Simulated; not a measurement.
# linear Cu chain: how converged is the conductance?

Aim: which of lead length, box width, cutoff and smearing moves the conductance, and what does each cost?

Main program and level: unnamed code; DFT PBE, plane waves, PAW; relaxation of a chain's period, in the first sound run; inputs show where later runs differ.

## Step 1: The structure

The cell holds 1 atom: 1 Cu. Its edges and angles: a = 7.500 Å, b = 7.500 Å, c = 2.455 Å, α = 90.0°, β = 90.0°, γ = 90.0°. Vacuum lies along a and b. The structure's axis is c.

## Step 2: The relaxed wire

Band widths follow the bond lengths, so the chain is relaxed first. The atoms and the third cell vector are free; the box across stays fixed as vacuum. Moments are seeded so that a magnetic state can form if it lies lower. A Fermi-Dirac smearing is set since the result may be a metal. The pressure printed is a third of the stress's trace over the whole box, vacuum included; only the stress along the axis is relaxed.

Input file input.yaml:

```yaml
crystal:
  lattice:
    - [7.5, 0.0, 0.0]
    - [0.0, 7.5, 0.0]
    - [0.0, 0.0, 2.4552]
  atoms:
    - { symbol: Cu, position: [0.5, 0.5, 0.0], spin: 0.5 }
magnetization:
  spin_polarized: true
kpoints:
  mp_grid: { grid: [1, 1, 33] }
scf:
  occupations: { method: fermi_dirac, width: 0.05 }
hamiltonian:
  xc: pbe
relax:
  cell: { fix: [a, b, alpha, beta, gamma] }
  max_steps: 60
```

Started as:

```
> dft run input.yaml --threads 4 --pin off --max-ram 8192MiB --backend cpu --events-out ev --progress --plain --runs-dir out
```

Numbers of over 12 decimals in the logs are rounded to 6 here.

The log of the run:

```text
Engine: dft, aarch64-unknown-linux-gnu
Pseudopotentials: kind: paw
Pseudopotential: Cu, paw, valence charge 19, recommended cutoff 420 eV (normal), Cu.paw
Functional definition: PBE
  parameter kappa = 0.804
  parameter beta = 0.066725
  exchange = pbe_x(kappa = kappa, mu = beta*pi^2/3)
  correlation = pbe_c(beta = beta)
Crystal: 1 atoms, lattice volume = 138.105 Å³
Basis set: ecut = 420 eV, 2681 PW (Γ), exchange–correlation on 108×108×36 points (8 copies of the dense FFT grid, shifted against one another)
Bands: 14, of which v1, the nominal top of the filled ones, is band 10 counted from 1 (9 counted from 0)
Symmetry: 16 space group operations
Space group: P4/mmm (ITA 123), of the structure as read, at distance tolerance 5.2e-5 Å
Magnetic group: BNS 123.339 (UNI 999), of the structure as read, at distance tolerance 5.2e-5 Å
k-points: 17 of 33
Non-local potential: Cu, projectors of the file, l = 0: 3, l = 1: 2, l = 2: 3, l = 3: 1
PAW form: soft (Blöchl's): semilocal exchange-correlation on the pseudo side does not see the compensation charge
PAW one-centre angular grid: Cu, 590 points (default); XC on 64 Gauss nodes
Initial density: superposition of atomic densities (neutral atoms: chi_scale 0, normalization atom)
Starting moments: Σ|m| = 0.5 μB on 1 of 1 site
Initial wavefunctions: pseudopotential atomic-orbital guess
Functional: x = pbe(κ = 0.804, μ = 0.219515), c = pbe(β = 0.066725)
SCF iter   1: F=—  HF=-6623.284115 eV  |F-HF|=—  |Δ(HF+E_count)|=         —  Δρ=2.79e-2 (↑2.79e-2 ↓1.60e-2)  dr2=1.61e0  dr2_m=6.60e-2  M=0.288 μB ∫|m|=0.318 μB  β_m=0.30  ethr=3.10e-3  ⟨swp⟩=4.9  Hψ=2681  notcnv=0
preconditioner: auto → LDOS  [metal: Δε(μ)=0.035 eV  Ē_g=5.964 eV  σ=0.050 eV  W_gap=0.17  n_scr=20 (ndim 8)  ℏωp=10.5 eV  f_vac=0.741  D(μ)=2.49/eV (n_scr^D=12)]
spin=Collinear: LDOS preconditioning applied to the charge; magnetization (m = ρ↑ − ρ↓) channel mixes plain (no charge-response kernel on spin).
SCF iter   2: F=—  HF=-6623.107947 eV  |F-HF|=—  |Δ(HF+E_count)|=   1.76e-1  Δρ=1.58e-2 (↑1.58e-2 ↓7.00e-3)  dr2=1.21e-1  dr2_m=1.52e-1  M=0.153 μB ∫|m|=0.179 μB  β_m=0.30  ethr=3.10e-3  ⟨swp⟩=2.2  Hψ=1064  notcnv=0  defer=6
SCF iter   3: F=—  HF=-6623.110921 eV  |F-HF|=—  |Δ(HF+E_count)|=   2.97e-3  Δρ=1.20e-2 (↑1.20e-2 ↓5.46e-3)  dr2=6.50e-2  dr2_m=9.14e-2  M=0.143 μB ∫|m|=0.160 μB  β_m=0.30  ethr=6.35e-4  ⟨swp⟩=1.0  Hψ=470  notcnv=0  defer=6
SCF iter   4: F=—  HF=-6623.115985 eV  |F-HF|=—  |Δ(HF+E_count)|=   5.06e-3  Δρ=8.48e-3 (↑7.76e-3 ↓8.48e-3)  dr2=2.35e-3  dr2_m=8.29e-2  M=0.103 μB ∫|m|=0.112 μB  β_m=0.30  ethr=3.42e-4  ⟨swp⟩=2.0  Hψ=612  notcnv=0  defer=6
SCF iter   5: F=—  HF=-6623.129220 eV  |F-HF|=—  |Δ(HF+E_count)|=   1.32e-2  Δρ=6.92e-3 (↑6.05e-3 ↓6.92e-3)  dr2=7.07e-4  dr2_m=5.32e-2  M=0.085 μB ∫|m|=0.095 μB  β_m=0.30  ethr=1.24e-5  ⟨swp⟩=2.0  Hψ=804  notcnv=0  defer=6
SCF iter   6: F=—  HF=-6623.132491 eV  |F-HF|=—  |Δ(HF+E_count)|=   3.27e-3  Δρ=5.75e-3 (↑4.52e-3 ↓5.75e-3)  dr2=1.50e-3  dr2_m=3.33e-2  M=0.073 μB ∫|m|=0.082 μB  β_m=0.30  ethr=3.72e-6  ⟨swp⟩=2.4  Hψ=751  notcnv=0  defer=6
SCF iter   7: F=—  HF=-6623.134507 eV  |F-HF|=—  |Δ(HF+E_count)|=   2.02e-3  Δρ=4.21e-3 (↑4.21e-3 ↓2.30e-3)  dr2=3.55e-3  dr2_m=1.33e-2  M=0.084 μB ∫|m|=0.090 μB  β_m=0.30  ethr=3.72e-6  ⟨swp⟩=2.5  Hψ=872  notcnv=0  defer=6
SCF iter   8: F=—  HF=-6623.135041 eV  |F-HF|=—  |Δ(HF+E_count)|=   5.34e-4  Δρ=3.50e-3 (↑2.84e-3 ↓3.50e-3)  dr2=4.23e-4  dr2_m=1.27e-2  M=0.063 μB ∫|m|=0.071 μB  β_m=0.30  ethr=3.72e-6  ⟨swp⟩=2.0  Hψ=770  notcnv=0  defer=6
SCF iter   9: F=—  HF=-6623.135701 eV  |F-HF|=—  |Δ(HF+E_count)|=   6.60e-4  Δρ=2.70e-3 (↑2.25e-3 ↓2.70e-3)  dr2=1.95e-4  dr2_m=7.78e-3  M=0.058 μB ∫|m|=0.065 μB  β_m=0.30  ethr=2.23e-6  ⟨swp⟩=1.5  Hψ=593  notcnv=0  defer=6
Mixer restart at iter 9: flushing history
spin-set hold released at iteration 9 (site moments contracting): the magnetisation degrees of freedom join the quasi-Newton model from the next iteration; the mixer history was flushed
SCF iter  10: F=—  HF=-6623.136124 eV  |F-HF|=—  |Δ(HF+E_count)|=   4.23e-4  Δρ=2.16e-3 (↑1.82e-3 ↓2.16e-3)  dr2=1.30e-4  dr2_m=5.00e-3  M=0.053 μB ∫|m|=0.060 μB  β_m=0.53  ethr=1.03e-6  ⟨swp⟩=1.9  Hψ=649  notcnv=0  defer=6
SCF iter  11: F=—  HF=-6623.136976 eV  |F-HF|=—  |Δ(HF+E_count)|=   8.52e-4  Δρ=9.40e-4 (↑4.63e-4 ↓9.40e-4)  dr2=2.26e-4  dr2_m=6.21e-4  M=0.030 μB ∫|m|=0.034 μB  β_m=0.58  ethr=6.82e-7  ⟨swp⟩=2.1  Hψ=873  notcnv=0  defer=6
SCF iter  12: F=—  HF=-6623.137064 eV  |F-HF|=—  |Δ(HF+E_count)|=   8.74e-5  Δρ=3.59e-4 (↑3.59e-4 ↓2.49e-4)  dr2=1.13e-5  dr2_m=1.15e-4  M=0.021 μB ∫|m|=0.023 μB  β_m=0.76  ethr=6.82e-7  ⟨swp⟩=1.6  Hψ=593  notcnv=0  defer=6
SCF iter  13: F=—  HF=-6623.137137 eV  |F-HF|=—  |Δ(HF+E_count)|=   7.28e-5  Δρ=1.85e-4 (↑1.85e-4 ↓1.47e-4)  dr2=1.26e-6  dr2_m=3.48e-5  M=0.013 μB ∫|m|=0.014 μB  β_m=0.88  ethr=5.93e-8  ⟨swp⟩=2.0  Hψ=878  notcnv=0  defer=6
SCF iter  14: F=—  HF=-6623.137161 eV  |F-HF|=—  |Δ(HF+E_count)|=   2.39e-5  Δρ=1.69e-4 (↑1.69e-4 ↓8.82e-5)  dr2=5.78e-5  dr2_m=2.18e-6  M=0.004 μB ∫|m|=0.004 μB  β_m=0.88  ethr=6.64e-9  ⟨swp⟩=2.6  Hψ=990  notcnv=0  defer=6
SCF iter  15: F=—  HF=-6623.137155 eV  |F-HF|=—  |Δ(HF+E_count)|=   5.93e-6  Δρ=4.66e-5 (↑4.66e-5 ↓1.70e-5)  dr2=9.22e-7  dr2_m=1.27e-6  M=0.002 μB ∫|m|=0.002 μB  β_m=0.94  ethr=6.64e-9  ⟨swp⟩=2.0  Hψ=821  notcnv=0  defer=6
SCF iter  16: F=—  HF=-6623.137155 eV  |F-HF|=—  |Δ(HF+E_count)|=   6.28e-7  Δρ=1.03e-5 (↑1.03e-5 ↓3.99e-6)  dr2=4.06e-8  dr2_m=6.35e-8  M=0.000 μB ∫|m|=0.001 μB  β_m=0.92  ethr=5.26e-10  ⟨swp⟩=2.9  Hψ=1641  notcnv=0
SCF iter  17: F=—  HF=-6623.137155 eV  |F-HF|=—  |Δ(HF+E_count)|=   3.35e-8  Δρ=1.72e-6 (↑1.72e-6 ↓7.24e-7)  dr2=5.08e-9  dr2_m=3.93e-10  M=0.000 μB ∫|m|=0.000 μB  β_m=0.96  ethr=2.14e-10  ⟨swp⟩=3.1  Hψ=1274  notcnv=0
SCF iter  18: F=—  HF=-6623.137155 eV  |F-HF|=—  |Δ(HF+E_count)|=  3.87e-10  Δρ=3.68e-7 (↑8.38e-8 ↓3.68e-7)  dr2=1.61e-10  dr2_m=3.04e-11  M=-0.000 μB ∫|m|=0.000 μB  β_m=0.98  ethr=2.67e-11  ⟨swp⟩=2.5  Hψ=998  notcnv=0
SCF iter  19: F=-6623.137155 eV  HF=-6623.137155 eV  |F-HF|=2.73e-12  |Δ(HF+E_count)|=  1.00e-11  Δρ=1.76e-8 (↑1.55e-8 ↓1.76e-8)  dr2=7.20e-13  dr2_m=8.42e-14  M=0.000 μB ∫|m|=0.000 μB  ethr=1.00e-12  ⟨swp⟩=2.0  Hψ=916  notcnv=0
[...]
SCF iter  11: F=-6623.189093 eV  HF=-6623.189093 eV  |F-HF|=0.00e0  |Δ(HF+E_count)|=   5.13e-8  Δρ=1.81e-6 (↑1.81e-6 ↓1.64e-6)  dr2=3.13e-10  dr2_m=3.48e-9  M=0.000 μB ∫|m|=0.000 μB  β_m=0.85  ethr=1.76e-11  ⟨swp⟩=2.1  Hψ=1753  notcnv=0
iter 12 did not close the SCF: its close was put off for a magnetic moment that had not settled (scf_convergence_deferred on its scf_iter line)
SCF iter  12: F=-6623.189093 eV  HF=-6623.189093 eV  |F-HF|=9.09e-13  |Δ(HF+E_count)|=   6.10e-9  Δρ=2.71e-7 (↑2.71e-7 ↓2.20e-7)  dr2=1.02e-11  dr2_m=6.98e-11  M=0.000 μB ∫|m|=0.000 μB  β_m=0.93  ethr=1.65e-12  ⟨swp⟩=1.5  Hψ=1631  notcnv=0
SCF iter  13: F=-6623.189093 eV  HF=-6623.189093 eV  |F-HF|=9.09e-13  |Δ(HF+E_count)|=  1.27e-10  Δρ=2.42e-8 (↑2.42e-8 ↓1.97e-8)  dr2=1.83e-13  dr2_m=5.17e-13  M=0.000 μB ∫|m|=0.000 μB  ethr=1.00e-12  ⟨swp⟩=1.4  Hψ=1436  notcnv=0
the starting moments were not kept: the SCF closed with an absolute magnetisation of 5.6e-6 μB, where they sum to 0.5 μB in size (1 site). That is at most 0.1 of that sum. Measured as dr2_m measures the in/out step, that magnetisation stands 8.5e-11 eV from none, at or under the dr2_threshold of 1.0e-7 eV: it is no larger than a step whose dr2_m would equal this threshold.
SCF 3 converged in 13 iterations: F = -6623.189093 eV  dr2 = 1.83e-13
relax step   3: F+E_penalty+E_count = -6623.18909343 eV  Δ(F+E_penalty+E_count) = -2.382e-2 eV  max|allowed force component| = 0.000e0 eV/Å  Δτ_max = 0.0000 Å  P = +0.039 GPa  Ω = 128.430 Å³  energy of the carried Pulay correction = +8.655e-4 eV  fix = [a, b, alpha, beta, gamma]  reactions: a -0.105, b -0.105 GPa  (13 SCF iters, dr2 threshold 1.00e-7 eV, accepted)
[...]
relax step   4: F+E_penalty+E_count = -6623.19009285 eV  Δ(F+E_penalty+E_count) = -9.994e-4 eV  max|allowed force component| = 0.000e0 eV/Å  Δτ_max = 0.0000 Å  P = -0.069 GPa  Ω = 129.518 Å³  energy of the carried Pulay correction = +7.664e-4 eV  fix = [a, b, alpha, beta, gamma]  reactions: a -0.105, b -0.105 GPa  (11 SCF iters, dr2 threshold 1.00e-7 eV, accepted)
Basis set: ecut = 420 eV, 2527 PW (Γ), exchange–correlation on 108×108×32 points (8 copies of the dense FFT grid, shifted against one another)
Initial wavefunctions: pseudopotential atomic-orbital guess (no wavefunctions were taken with the density)
iter 1 solved again at ethr=1.88e-7 eV; its pass at ethr=3.10e-3 eV (dr2=3.57e-5 eV) is discarded
SCF iter   1: F=—  HF=-6623.189226 eV  |F-HF|=—  |Δ(HF+E_count)|=         —  Δρ=4.41e-5 (↑4.41e-5 ↓4.41e-5)  dr2=1.60e-6  dr2_m=1.87e-12  M=0.000 μB ∫|m|=0.000 μB  β_m=0.30  ethr=1.88e-7  ⟨swp⟩=3.1  Hψ=4012  notcnv=0
preconditioner: auto → Resta (q_TF=auto, 1.981 Å⁻¹)  ε∞=3.4  [insulator: Δε(μ)=0.126 eV  Ē_g=6.977 eV  σ=0.050 eV  W_gap=0.55  n_scr=20 (ndim 8)  ℏωp=10.8 eV  f_vac=0.754  D(μ)=1.69/eV (n_scr^D=8)  ε∞_Penn≈3.4  vacuum switching on, ρ_ref=3.5e-3 e/Å³]
spin=Collinear: Resta preconditioning applied to the charge; magnetization (m = ρ↑ − ρ↓) channel mixes plain (no charge-response kernel on spin).
SCF iter   2: F=—  HF=-6623.189230 eV  |F-HF|=—  |Δ(HF+E_count)|=   4.03e-6  Δρ=5.99e-5 (↑5.99e-5 ↓5.99e-5)  dr2=9.88e-6  dr2_m=1.12e-12  M=0.000 μB ∫|m|=0.000 μB  β_m=0.30  ethr=8.41e-9  ⟨swp⟩=2.0  Hψ=758  notcnv=0
SCF iter   3: F=—  HF=-6623.189230 eV  |F-HF|=—  |Δ(HF+E_count)|=   6.47e-7  Δρ=2.41e-5 (↑2.41e-5 ↓2.41e-5)  dr2=3.98e-7  dr2_m=1.21e-12  M=0.000 μB ∫|m|=0.000 μB  β_m=0.21  ethr=8.41e-9  ⟨swp⟩=2.0  Hψ=666  notcnv=0
SCF iter   4: F=—  HF=-6623.189231 eV  |F-HF|=—  |Δ(HF+E_count)|=   5.91e-7  Δρ=1.16e-5 (↑1.16e-5 ↓1.16e-5)  dr2=9.41e-8  dr2_m=1.08e-12  M=0.000 μB ∫|m|=0.000 μB  β_m=0.68  ethr=2.10e-9  ⟨swp⟩=2.6  Hψ=764  notcnv=0
SCF iter   5: F=—  HF=-6623.189231 eV  |F-HF|=—  |Δ(HF+E_count)|=   2.32e-7  Δρ=3.54e-6 (↑3.49e-6 ↓3.54e-6)  dr2=3.52e-8  dr2_m=1.02e-12  M=0.000 μB ∫|m|=0.000 μB  β_m=0.84  ethr=4.95e-10  ⟨swp⟩=2.2  Hψ=776  notcnv=0
SCF iter   6: F=—  HF=-6623.189231 eV  |F-HF|=—  |Δ(HF+E_count)|=   4.65e-9  Δρ=3.71e-7 (↑3.71e-7 ↓3.26e-7)  dr2=3.05e-10  dr2_m=8.17e-13  M=0.000 μB ∫|m|=0.000 μB  β_m=0.86  ethr=1.85e-10  ⟨swp⟩=2.5  Hψ=672  notcnv=0
SCF iter   7: F=—  HF=-6623.189231 eV  |F-HF|=—  |Δ(HF+E_count)|=   6.45e-8  Δρ=1.11e-7 (↑1.11e-7 ↓6.68e-8)  dr2=2.13e-11  dr2_m=6.78e-13  M=0.000 μB ∫|m|=0.000 μB  β_m=0.93  ethr=1.61e-12  ⟨swp⟩=2.0  Hψ=578  notcnv=0
SCF iter   8: F=-6623.189231 eV  HF=-6623.189231 eV  |F-HF|=4.55e-12  |Δ(HF+E_count)|=  9.09e-13  Δρ=3.16e-8 (↑1.19e-8 ↓3.16e-8)  dr2=4.05e-13  dr2_m=5.50e-13  M=0.000 μB ∫|m|=0.000 μB  ethr=1.00e-12  ⟨swp⟩=4.2  Hψ=1559  notcnv=0
the starting moments were not kept: the SCF closed with an absolute magnetisation of 4.4e-6 μB, where they sum to 0.5 μB in size (1 site). That is at most 0.1 of that sum.
SCF 5 converged in 8 iterations: F = -6623.189231 eV  dr2 = 4.05e-13
relax step   5: F+E_penalty+E_count = -6623.18923095 eV  Δ(F+E_penalty+E_count) = +8.619e-4 eV  max|allowed force component| = 0.000e0 eV/Å  Δτ_max = 0.0000 Å  P = -0.068 GPa  Ω = 129.518 Å³  fix = [a, b, alpha, beta, gamma]  reactions: a -0.103, b -0.103 GPa  stress off target by 1.80e-3 GPa on what of the cell is left free  SCF on the basis re-selected at this cell (its energy is not comparable with the rows above)  (8 SCF iters)
basis re-selected at this cell: Δ(F+E_penalty+E_count) = +8.619e-4 eV, ΔP = +0.001 GPa vs the last step (what re-selecting the basis moved, of the pressure what is left beyond the Pulay correction that the steps carried, after the strain that the cell walked since its last selection, with what the two solves' SCF thresholds leave and, on support functions, any second-order correction that the steps lacked; it is no measure of the basis error at this ecutwfc). The dense FFT grid was sized anew with the basis: this SCF ran on 54×54×16 points, the steps before it on 54×54×18, so part of this shift can come from that change (see relax.cell in the input reference). [rest of the remark cut]
SCF converged after 8 iterations
Magnetization: 0.0000 μB (9.5000 up, 9.5000 down)
Absolute magnetization: 0.0000 μB (∫|ρ↑−ρ↓|, with the PAW one-centre terms)
Spin contamination: 0.0000 ħ² per cell (⟨S²⟩ above its minimum at these occupations)
Per-site moments (μB) at R_I (Å): [(4.263546758443606e-6, 0.949796)]
Free energy (F): -6623.189231 eV
Harris-Foulkes:  -6623.189231 eV  (|F-HF|=4.55e-12)
Internal energy: -6623.174090 eV  (E = F + TS)
E sigma→0 (E₀):  -6623.181661 eV
Entropy (-TS):   -0.015141 eV (-15.141 meV/atom)
Fermi energy:    -3.260736 eV
--- Per-component energies (eV) ---
  E_band       = -701.859520
  E_kinetic    = 300.085051
  E_local      = -9200.138425  (includes V_loc(G=0)·N_el)
  E_nonlocal   = 401.133049
  E_hartree    = 4189.371770
  E_xc         = -85.896942
  E_vxc        = -110.450813  (∫ρ·V_xc dr)
  E_paw        = -1673.318171  (= ΣΔE_a)
  E_vpaw       = -471.232125  (= ΣTr[D̂ρ^β])
  E_aug_tail   = 0.000271  (compensation charges beyond the density's cutoff)
  E_ewald      = -554.410694
  E_smearing   = -0.015141  (= −TS)
  E_closure    = -0.000000  (closes the sum)
  Σ components = -6623.189231   (vs F -6623.189231, Δ=0.00e0)
--- Forces (eV/Å), atoms counted from 1 ---
  atom   1  Cu     0.00000000     0.00000000     0.00000000
  max |Σ_I F_I| component: 2.27e-28 eV/Å
--- Stress (GPa, compression-positive) ---
       -0.103188       0.000000       0.000000
        0.000000      -0.103188       0.000000
        0.000000       0.000000       0.001800
  P = ⅓ Tr σ = -0.0682 GPa (-0.682 kbar)
--- Relaxed structure (4 steps of the walk, 4 accepted, 1 SCFs on fresh bases) ---
  F+E_penalty+E_count = -6623.18923095 eV   max|allowed force component| = 0.000e0 eV/Å   (the final SCF, on the basis selected at the relaxed cell)
  cell:  # Å, volume = 129.5176 Å³
    - [7.5, 0.0, 0.0]
    - [0.0, 7.5, 0.0]
    - [0.0, 0.0, 2.302535]
  atoms:
    - { symbol: Cu, position: [0.5, 0.5, 0.0] }
```

The job ended after 7.4 s (4 threads of Arm Neoverse V2, shared host; peak memory 0.39 GiB).

Relaxation path:

```tsv
step	energy less that of the first step (eV)	largest force component (eV/Å)	pressure (GPa)	volume (Å³)
1	0.0000	0.0000	-0.65	138.10
2	-0.0281	0.0000	-0.50	135.16
3	-0.0519	0.0000	0.04	128.43
4	-0.0529	0.0000	-0.07	129.52
5*	-0.0521	0.0000	-0.07	129.52
```

Relaxation steps marked * repeat the geometry before them on a plane-wave basis chosen anew for their cell, so energy and pressure can jump there.

```tsv
cell as run	before	after	change
c (Å)	2.455	2.303	-6.2 %
```

Final coordinates:

```xyz
1
Lattice="7.5000 0.0000 0.0000 0.0000 7.5000 0.0000 0.0000 0.0000 2.3025" Properties=species:S:1:pos:R:3
Cu    3.7500    3.7500    0.0000
```

This step gave:

| Property | Result |
| --- | --- |
| energy at zero smearing | -6623.1817 eV |
| cell length along the wire | 2.303 Å |

The cell's length comes to 2.303 Å with no moment.

(Part 1 of 4 ends here.)

[Logs are printed without paths, hosts, clocks, repeated set-up lines and the standing remarks that a program may print on its own settings, such as how far it seeks lower states.]

[Hosts, paths, dates, database ids (printed as entryN), source tags and the programs' standing remarks are cut or masked in the printed files.]
